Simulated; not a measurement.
# Simulated STM of V(110)-(2x2)-Se, top site, part 3 of 3

Aim: Tersoff-Hamann images and vacuum spectra of V(110)-(2x2)-Se, top site.

Plane-wave DFT, PBE, built-in PAW (the session's first sound run).

So far. Step 2 (Relaxation): The work function of the upper face is 4.82 eV. Step 3 (Band densities for the images): Over the biases and setpoints the corrugation runs from 0.075 to 1.1 Å.

**4. The same run with other settings**

Level of this step: plane-wave DFT, PBE, built-in PAW; Tersoff-Hamann images.

A run with a changed input: it repeats the earlier run that gave the images with kpoints.mp_grid.grid from [12, 12, 1] to [3, 3, 1]; its output block differs too.

input.yaml reads:

```yaml
crystal:
  lattice:
    - [5.2307934389, 0.0, 0.0]
    - [1.743597813, 4.9316393488, 0.0]
    - [0.0, 0.0, 26.190452092]
  atoms:
    - { symbol: V, position: [0.0, 0.0, 0.3245457532] }
    - { symbol: V, position: [0.0, 0.5, 0.3245457532] }
    - { symbol: V, position: [0.5, 0.0, 0.3245457532] }
    - { symbol: V, position: [0.5, 0.5, 0.3245457532] }
    - { symbol: V, position: [0.25, 0.25, 0.4060816683] }
    - { symbol: V, position: [0.25, 0.75, 0.4060816683] }
    - { symbol: V, position: [0.75, 0.25, 0.4060816683] }
    - { symbol: V, position: [0.75, 0.75, 0.4060816683] }
    - { symbol: V, position: [0.0004841699, 0.0004841699, 0.4873993081] }
    - { symbol: V, position: [-0.0044337403, 0.5044337403, 0.4845851961] }
    - { symbol: V, position: [0.5044337403, -0.0044337403, 0.4845851961] }
    - { symbol: V, position: [0.4995158301, 0.4995158301, 0.4873993081] }
    - { symbol: V, position: [0.25, 0.25, 0.558425014] }
    - { symbol: V, position: [0.25, 0.75, 0.5665606245] }
    - { symbol: V, position: [0.75, 0.25, 0.5665606245] }
    - { symbol: V, position: [0.75, 0.75, 0.5597817588] }
    - { symbol: Se, position: [0.25, 0.25, 0.6449101832] }
kpoints:
  mp_grid: { grid: [3, 3, 1] }
hamiltonian:
  xc: pbe
scf:
  occupations: { method: fermi_dirac, width: 0.05 }
  convergence: { dr2_threshold: 1.0e-09 }
  n_extra_bands: 33
efield:
  axis: 3
  dipole_correction: true
  ramp_position: 0.97
  ramp_width: 0.06
output:
  band_densities: [{ e_range: [-0.5, 0] }, { e_range: [0, 0.5] }]
  write_potential: true
  write_density: true
  volumetric_format: npy
```

Command:

```console
> dft run input.yaml --threads 4 --pin off --max-ram 6144MiB --backend cpu --events-out ev --progress --plain --runs-dir out
```

Numbers of over 12 decimals in the logs are rounded to 6 here.

What it wrote:

```text
[...]
Crystal: 17 atoms, lattice volume = 675.619 Å³
Basis set: ecut = 420 eV, 13163 PW (Γ)
Bands: 145, of which v1, the nominal top of the filled ones, is band 112 counted from 1 (111 counted from 0)
Symmetry: 4 space group operations
[...]
k-points: 4 of 9
[...]
SCF iter   1: F=—  HF=-52061.661677 eV  |F-HF|=—  |Δ(HF+E_count)|=         —  Δρ=1.20e-2  dr2=1.17e1  ethr=1.77e-3  p=0.021 e·Å  D=5.75e-3 V/Å  ΔV_dip=-0.15 eV  dr2_dipole=2.67e0  V_vac-E_F(+/−)=4.75/4.90 eV  ⟨swp⟩=9.5  Hψ=2612  notcnv=0  defer=7
[...]
SCF iter  13: F=-52061.490672 eV  HF=-52061.490672 eV  |F-HF|=8.00e-11  |Δ(HF+E_count)|=   6.01e-9  Δρ=1.49e-7  dr2=2.28e-10  ethr=1.00e-12  p=-0.002 e·Å  D=-4.06e-4 V/Å  ΔV_dip=0.01 eV  dr2_dipole=2.59e-11  V_vac-E_F(+/−)=4.80/4.79 eV  ⟨swp⟩=14.5  Hψ=2104  notcnv=0
SCF 1 converged in 13 iterations: F = -52061.490672 eV  dr2 = 2.28e-10
[...]
SCF converged after 13 iterations
Free energy (F): -52061.490672 eV
[...]
Internal energy: -52061.214609 eV  (E = F + TS)
E sigma→0 (E₀):  -52061.352641 eV
Entropy (-TS):   -0.276063 eV (-16.239 meV/atom)
Fermi energy:    2.667827 eV
Dipole field:    D = -0.000410 V/Å  (p = -0.001530 e·Å, saw-weighted, corrected)
Work function:   Φ+ = 4.8048 eV   Φ− = 4.7940 eV
[...]
--- Band table (eV) ---
  k-point 0: bands = [... 108 lower, 2.7209, 2.8491, 2.9181, 2.9416, 3.0442, 3.1052, 3.2726, 3.7759, ... 29 higher]
  k-point 1: bands = [... 108 lower, 2.4242, 2.4348, 2.5012, 2.6253, 2.6276, 2.6930, 2.7255, 2.8319, ... 29 higher]
  k-point 2: bands = [... 108 lower, 2.6141, 2.6589, 2.6961, 2.7341, 2.7935, 2.8140, 2.8892, 2.9322, ... 29 higher]
  k-point 3: bands = [... 108 lower, 2.2585, 2.2895, 2.3369, 2.4202, 2.5549, 2.6256, 2.7177, 2.7210, ... 29 higher]
--- Band densities, each state counted as filled ---
  window                                       electrons  max residual (eV)  cut levels
  e_range: [-0.5, 0]                           16.666667             4.4e-6           0
  e_range: [0, 0.5]                            10.666667             2.2e-5           0
```

Elapsed: 9.4 s, on 4 threads of Intel Xeon 6975P-C (Granite Rapids), shared host; peak memory 2 GiB; 33 s of CPU time.

| quantity | this run | earlier run | difference |
| --- | --- | --- | --- |
| work function, upper face (eV) | 4.805 | 4.818 | -0.013 |
| dipole along the normal (e·Å) | -0.001530 | -1.66e-4 | -0.0014 |
| decay constant at -0.5 V (Å⁻¹) | 1.255 | 1.260 | -0.0054 |
| corrugation at -0.5 V, setpoint from 3 Å (Å) | 0.8174 | 0.8007 | 0.017 |
| decay constant at +0.5 V (Å⁻¹) | 1.199 | 1.208 | -0.0093 |
| corrugation at +0.5 V, setpoint from 3 Å (Å) | 0.6768 | 0.4860 | 0.19 |

What moves beyond 0.01 in its unit (for the dipole 0.5 % and 5e-5 e·Å, for corrugations under 0.1 Å a tenth of their size): dipole along the normal (-0.00136 e·Å), corrugation at +0.5 V, setpoint from 3 Å (+0.191 Å), corrugation at -0.5 V, setpoint from 3 Å (+0.0167 Å) and work function, upper face (-0.0131 eV).

The change shows in the results, which are not taken further.

**5. A changed input**

Another changed input: it repeats the earlier run that gave the images with basis.ecutrho_ratio to 6, scf.mixing.algorithm to broyden and scf.mixing.beta to 0.7; its output block differs too.

Changes to input.yaml since step 4:

```diff
@@ -24,3 +24,3 @@
 kpoints:
-  mp_grid: { grid: [3, 3, 1] }
+  mp_grid: { grid: [12, 12, 1] }
 hamiltonian:
@@ -31,2 +31,3 @@
   n_extra_bands: 33
+  mixing: { algorithm: broyden, beta: 0.7 }
 efield:
@@ -41 +42,3 @@
   volumetric_format: npy
+basis:
+  ecutrho_ratio: 6
```

What it wrote:

```text
[...]
Crystal: 17 atoms, lattice volume = 675.619 Å³
Basis set: ecut = 420 eV, 13163 PW (Γ)
Bands: 145, of which v1, the nominal top of the filled ones, is band 112 counted from 1 (111 counted from 0)
Symmetry: 4 space group operations
[...]
k-points: 43 of 144
[...]
SCF iter   1: F=—  HF=-52061.795699 eV  |F-HF|=—  |Δ(HF+E_count)|=         —  Δρ=1.01e-2  dr2=7.93e0  ethr=1.77e-3  p=0.021 e·Å  D=5.74e-3 V/Å  ΔV_dip=-0.15 eV  dr2_dipole=1.81e0  V_vac-E_F(+/−)=4.76/4.91 eV  ⟨swp⟩=9.0  Hψ=26660  notcnv=0  defer=117
[...]
SCF iter  12: F=-52061.660551 eV  HF=-52061.660551 eV  |F-HF|=2.91e-11  |Δ(HF+E_count)|=   1.06e-9  Δρ=9.30e-8  dr2=8.61e-11  ethr=1.00e-12  p=-0.000 e·Å  D=-4.83e-5 V/Å  ΔV_dip=0.00 eV  dr2_dipole=2.35e-12  V_vac-E_F(+/−)=4.82/4.82 eV  ⟨swp⟩=13.8  Hψ=20885  notcnv=0
SCF 1 converged in 12 iterations: F = -52061.660551 eV  dr2 = 8.61e-11
[...]
SCF converged after 12 iterations
Stability not checked: this state was not tested for a lower state beside it, because the mixer in use, unlike msr1, does not test its closes by its own steps (another_mixer; see scf.mixing.algorithm and scf.lower_state_search)
Free energy (F): -52061.660551 eV
[...]
Internal energy: -52061.446231 eV  (E = F + TS)
E sigma→0 (E₀):  -52061.553391 eV
Entropy (-TS):   -0.214320 eV (-12.607 meV/atom)
Fermi energy:    2.655012 eV
Dipole field:    D = -0.000049 V/Å  (p = -0.000184 e·Å, saw-weighted, corrected)
Work function:   Φ+ = 4.8179 eV   Φ− = 4.8166 eV
[...]
--- Band table (eV; the first three rows and the last of 43) ---
  k-point 0: bands = [... 108 lower, 2.7131, 2.8321, 2.9015, 2.9247, 3.0280, 3.0885, 3.2638, 3.7746, ... 29 higher]
  k-point 1: bands = [... 108 lower, 2.6642, 2.7755, 2.8442, 2.9255, 3.0211, 3.1006, 3.2386, 3.6459, ... 29 higher]
  k-point 2: bands = [... 108 lower, 2.5483, 2.6403, 2.7170, 2.8854, 2.9943, 3.0770, 3.2365, 3.3340, ... 29 higher]
  k-point 42: bands = [... 108 lower, 2.4946, 2.5205, 2.7212, 2.8500, 2.8797, 2.8963, 2.9055, 2.9642, ... 29 higher]
--- Band densities, each state counted as filled ---
  window                                       electrons  max residual (eV)  cut levels
  e_range: [-0.5, 0]                           16.111111             4.2e-6           0
  e_range: [0, 0.5]                            10.916667             2.8e-5           0
```

Run time: 87 s. Hardware: 4 threads; peak memory 5.5 GiB.

Numbers from this step:

```yaml
dipole_along_the_normal: -1.84e-4 e·Å
```

Tip height over the top atom over a1 and a2. Constant current at the density 1.337e-05 e/Å^3, sample bias -0.5 V.

Values in Å, 12 rows by 16 columns, each cell a mean:
```
2.83 2.92 3.00 3.06 3.09 3.10 3.09 3.05 2.99 2.90 2.81 2.72 2.66 2.64 2.69 2.76
2.73 2.80 2.88 2.93 2.96 2.98 2.96 2.92 2.87 2.79 2.70 2.62 2.57 2.56 2.61 2.67
2.71 2.77 2.82 2.85 2.87 2.87 2.85 2.80 2.75 2.67 2.60 2.54 2.52 2.54 2.60 2.66
2.80 2.84 2.87 2.88 2.87 2.84 2.80 2.74 2.68 2.60 2.55 2.52 2.54 2.60 2.68 2.75
2.92 2.96 2.99 2.99 2.97 2.92 2.86 2.78 2.70 2.62 2.58 2.58 2.62 2.70 2.80 2.87
3.04 3.08 3.11 3.11 3.09 3.05 2.99 2.89 2.81 2.71 2.66 2.67 2.72 2.81 2.91 2.98
3.12 3.17 3.20 3.21 3.20 3.16 3.11 3.02 2.93 2.83 2.76 2.75 2.80 2.88 2.99 3.06
3.16 3.22 3.26 3.27 3.27 3.24 3.19 3.12 3.04 2.93 2.86 2.82 2.85 2.92 3.02 3.11
3.17 3.23 3.27 3.30 3.30 3.28 3.25 3.18 3.11 3.00 2.92 2.86 2.86 2.92 3.02 3.10
3.13 3.20 3.25 3.28 3.30 3.29 3.26 3.20 3.13 3.04 2.95 2.87 2.85 2.88 2.97 3.06
3.05 3.12 3.19 3.23 3.25 3.25 3.23 3.18 3.12 3.02 2.93 2.85 2.80 2.81 2.89 2.97
2.93 3.02 3.09 3.15 3.17 3.18 3.16 3.12 3.06 2.97 2.88 2.79 2.73 2.72 2.78 2.86
```
Columns: a1 from 0 to 0.978; rows upwards: a2 from 0 to 0.978.

Tip height over the top atom over a1 and a2. Constant current at the density 2.064e-05 e/Å^3, sample bias +0.5 V.

Ten even steps from '0' (2.67 Å) to '9' (3.15 Å):
```
56788899888776543222234
45677888887765432211123
34566777776654322100112
23456666665543221000012
23455566555432210000012
34455555544322100000122
44555655543321000001223
45666666543321000012234
56677776654321000122345
67788887765432111223456
78888888876543222234567
88899999887654333345677
88999999988765433455678
89999999998876544456788
99999999999887655556788
99999999999987665566789
99999999999988765566789
99999999999988766556788
99999999999988765556678
89999999999988765555678
78999999999887665444567
67899999998887654433456
56789999988876544322345
```
Columns: a1 from 0 to 0.978; rows upwards: a2 from 0 to 0.978.

| quantity | this run | earlier run | difference |
| --- | --- | --- | --- |
| work function, upper face (eV) | 4.818 | 4.818 | 7.4e-5 |
| dipole along the normal (e·Å) | -1.84e-4 | -1.66e-4 | -1.9e-5 |
| decay constant at -0.5 V (Å⁻¹) | 1.260 | 1.260 | -1.1e-4 |
| corrugation at -0.5 V, setpoint from 3 Å (Å) | 0.8007 | 0.8007 | 6.6e-5 |
| decay constant at +0.5 V (Å⁻¹) | 1.208 | 1.208 | -1.0e-4 |
| corrugation at +0.5 V, setpoint from 3 Å (Å) | 0.4869 | 0.4860 | 9.1e-4 |

Nothing in the table moves by 0.01 in its unit (for the dipole 0.5 % and 5e-5 e·Å). The run took 12 SCF cycles against 11.

**6. What came out**

```yaml
work_function: 4.82 eV
filled_states_sample_bias_minus_0p1_v_setpoint_the_mean_density_at_3_a: corrugation 0.80 Å, highest over Se
filled_states_sample_bias_minus_0p1_v_setpoint_the_mean_density_at_4p5_a: corrugation 0.45 Å, highest over Se
filled_states_sample_bias_minus_0p5_v_setpoint_the_mean_density_at_3_a: corrugation 0.80 Å, highest over Se
filled_states_sample_bias_minus_0p5_v_setpoint_the_mean_density_at_4p5_a: corrugation 0.47 Å, highest over Se
filled_states_sample_bias_minus_1_v_setpoint_the_mean_density_at_3_a: corrugation 0.86 Å, highest over Se
filled_states_sample_bias_minus_1_v_setpoint_the_mean_density_at_4p5_a: corrugation 0.51 Å, highest over Se
empty_states_sample_bias_plus_0p1_v_setpoint_the_mean_density_at_3_a: corrugation 1.1 Å, highest over Se
empty_states_sample_bias_plus_0p1_v_setpoint_the_mean_density_at_4p5_a: corrugation 0.65 Å, highest over Se
empty_states_sample_bias_plus_0p5_v_setpoint_the_mean_density_at_3_a: corrugation 0.49 Å, highest 0.8 Å off the nearest upper atom (Se)
empty_states_sample_bias_plus_0p5_v_setpoint_the_mean_density_at_4p5_a: corrugation 0.18 Å, highest 0.7 Å off the nearest upper atom (Se)
empty_states_sample_bias_plus_1_v_setpoint_the_mean_density_at_3_a: corrugation 0.31 Å, highest 1.2 Å off the nearest upper atom (Se)
empty_states_sample_bias_plus_1_v_setpoint_the_mean_density_at_4p5_a: corrugation 0.075 Å, highest 1.5 Å off the nearest upper atom (Se)
```

**Reading.** The bright spots lie over Se in the filled states and over Se or, by bias and height, over a point to the side of Se or, by bias and height, over a site between the upper atoms in the empty states, with corrugations from 0.075 to 1.1 Å. Between 3 and 5 Å the density falls as exp(−2κz) with κ from 1.16 to 1.29 Å⁻¹, so the current drops by a factor of 10 to 13 per ångström. Windows of 0.1 eV or less hold few states of the mesh, so their images are sensitive to sampling. The Tersoff-Hamann model takes an s-wave tip and leaves out forces between tip and sample. The in-plane cell was held at the value typed in, not relaxed. The main runs have no spin polarisation; a magnetic state could lie lower and would change these results. Spin-orbit coupling is left out.

[Logs are printed without paths, hosts, clocks, repeated set-up lines and the standing remarks that a program may print on its own settings, such as how far it seeks lower states.]

[Hosts, paths, dates, database ids (printed as entryN), source tags and the programs' standing remarks are cut or masked in the printed files.]
